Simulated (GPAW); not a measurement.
Two runs on AlAs (honeycomb monolayer).

The cell holds 2 atoms: 1 Al and 1 As. Its edges and angles: a = 4.063 Å, b = 4.063 Å, c = 11.400 Å, α = 90.0°, β = 90.0°, γ = 120.0°. Vacuum lies along c.

```
Al As
1.0
     4.06327    0.00000    0.00000
    -2.03164    3.51890    0.00000
     0.00000    0.00000   11.40000
Al As
1 1
Direct
  0.33333 0.66667 0.48029
  0.66667 0.33333 0.51972
```

The structure was relaxed with PBE. The runs that relaxed it are not among those shown.

The first (GPAW, one-shot HSE06 on PBE, PAW, 9×9×1 mesh, static) moved the gap on the mesh from 1.68 eV to 2.42 eV.

Question: What gap does the second give (GPAW, G0W0 on PBE, extrapolated in the cutoff, PAW, 9×9×1 mesh, screening to 100 eV, full frequency, Hilbert transform)?

3.30 eV, that is +0.88 eV from the first. The hybrid holds a fixed share of exchange, while G0W0 computes the screening of this system.

These stock PAW sets were not made for GW; the filled d or f shell of As lies in the frozen core, which bears on start and correction.

In the G0W0, extrapolated in the cutoff run levels were corrected at 2 k points alone, so a gap called «on the mesh» is the least over those, and an edge elsewhere would be missed.

Wall times in the study that this comes from, which may hold more runs than are used here (GPAW, AlAs, 2 atoms, k-mesh 9×9×1, cutoff 450 eV), all on 4 MPI ranks of Arm Neoverse V1, shared host:

| run | level | bands | screening cutoff | frequencies | wall time |
| --- | --- | --- | --- | --- | --- |
| SCF | PBE | – | – | – | 4.8 s |
| states at fixed density | PBE | 380 | – | – | 2 min |
| hybrid levels | HSE06 on PBE | – | – | – | 3.4 s |
| G0W0 | PBE | – | 100 eV | full frequency | 13 min |

Each time is that of one step. Some steps read the files of earlier runs, which need not all be listed here.

[Paths, hosts, dates, memory and timing lines, banners, echoed tables and standing remarks are left out of the program output.]

[Logs are printed without paths, hosts, clocks, repeated set-up lines and the standing remarks that a program may print on its own settings, such as how far it seeks lower states.]

[Runs of the session that timed out or met a known fault of the program may be left out.]

[Hosts, paths, dates, database ids (printed as entryN), source tags and the programs' standing remarks are cut or masked in the printed files.]
